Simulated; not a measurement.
Records of electronic-structure calculations.

**C(111) slab, H on the bottom face (80 atoms): cheaper and dearer calculations compared**

The cell holds 80 atoms: 64 C and 16 H. Cell: a = 10.089 Å, b = 10.089 Å, c = 15.664 Å, α = 90.0°, β = 90.0°, γ = 120.0°. It derives from C (diamond-structure). diamond-structure C (a = 3.567 A), (111) slab of 4 atomic planes, 4 x 4 surface cells, H on the broken bonds of the bottom face, 12 A of vacuum; displaced by a Gaussian of 0.02 A. Regions: slab, 64 atoms (64 C); hydrogen, 16 atoms (16 H). Vacuum lies along c.

| Property | Result |
| --- | --- |
| method | Kohn-Sham DFT, PBE+D4, PAW (set soft_2), plane waves (and 3 further levels or steps) |
| program | unnamed code |
| settings of one run | cutoff 420 eV, 2×2×1 k-mesh, Gaussian occupations, smearing width 0.05 eV, threads 4, repeats 1×1×1 |
| cost | 7 runs, 6.4 min in all on 4 threads of Intel Xeon 6975P-C (Granite Rapids), shared host (the runs of this entry) |
| notes | The program’s warnings: xc potential rough in thin density. 34 levels are partly filled, by over 2 % (on the run’s k-points): at this level the cell shows no clear gap. Levels of broken or missing bonds inside a gap of the host would look the same. The geometry was built by rule, was displaced at random and isn’t relaxed at this level: its force components are 1.8 eV/Å r.m.s. The main run has no spin polarisation, so any moments at edges, vacancies or dangling bonds can’t form in it. |
| free energy per atom | -203.4942 eV/atom |
| r.m.s. force component | 1.808 eV/Å |
| wall time of the 7 DFT runs | 6.4 min |

Tightening the reference moves its forces by 0.0015 % with the preset high at the same cutoff, within the tolerance. No finished run tests a higher cutoff or a denser k-mesh on its own, so convergence there is open, and in a cell without a clear gap sampling can be the largest error. Among the changes of functional, dispersion, potentials or spin set against this reference, functional revPBE+D4 moves the forces most, by 33 meV/Å r.m.s. (1.9 %).

[Hosts, paths, dates, database ids (printed as entryN), source tags and the programs' standing remarks are cut or masked in the printed files.]
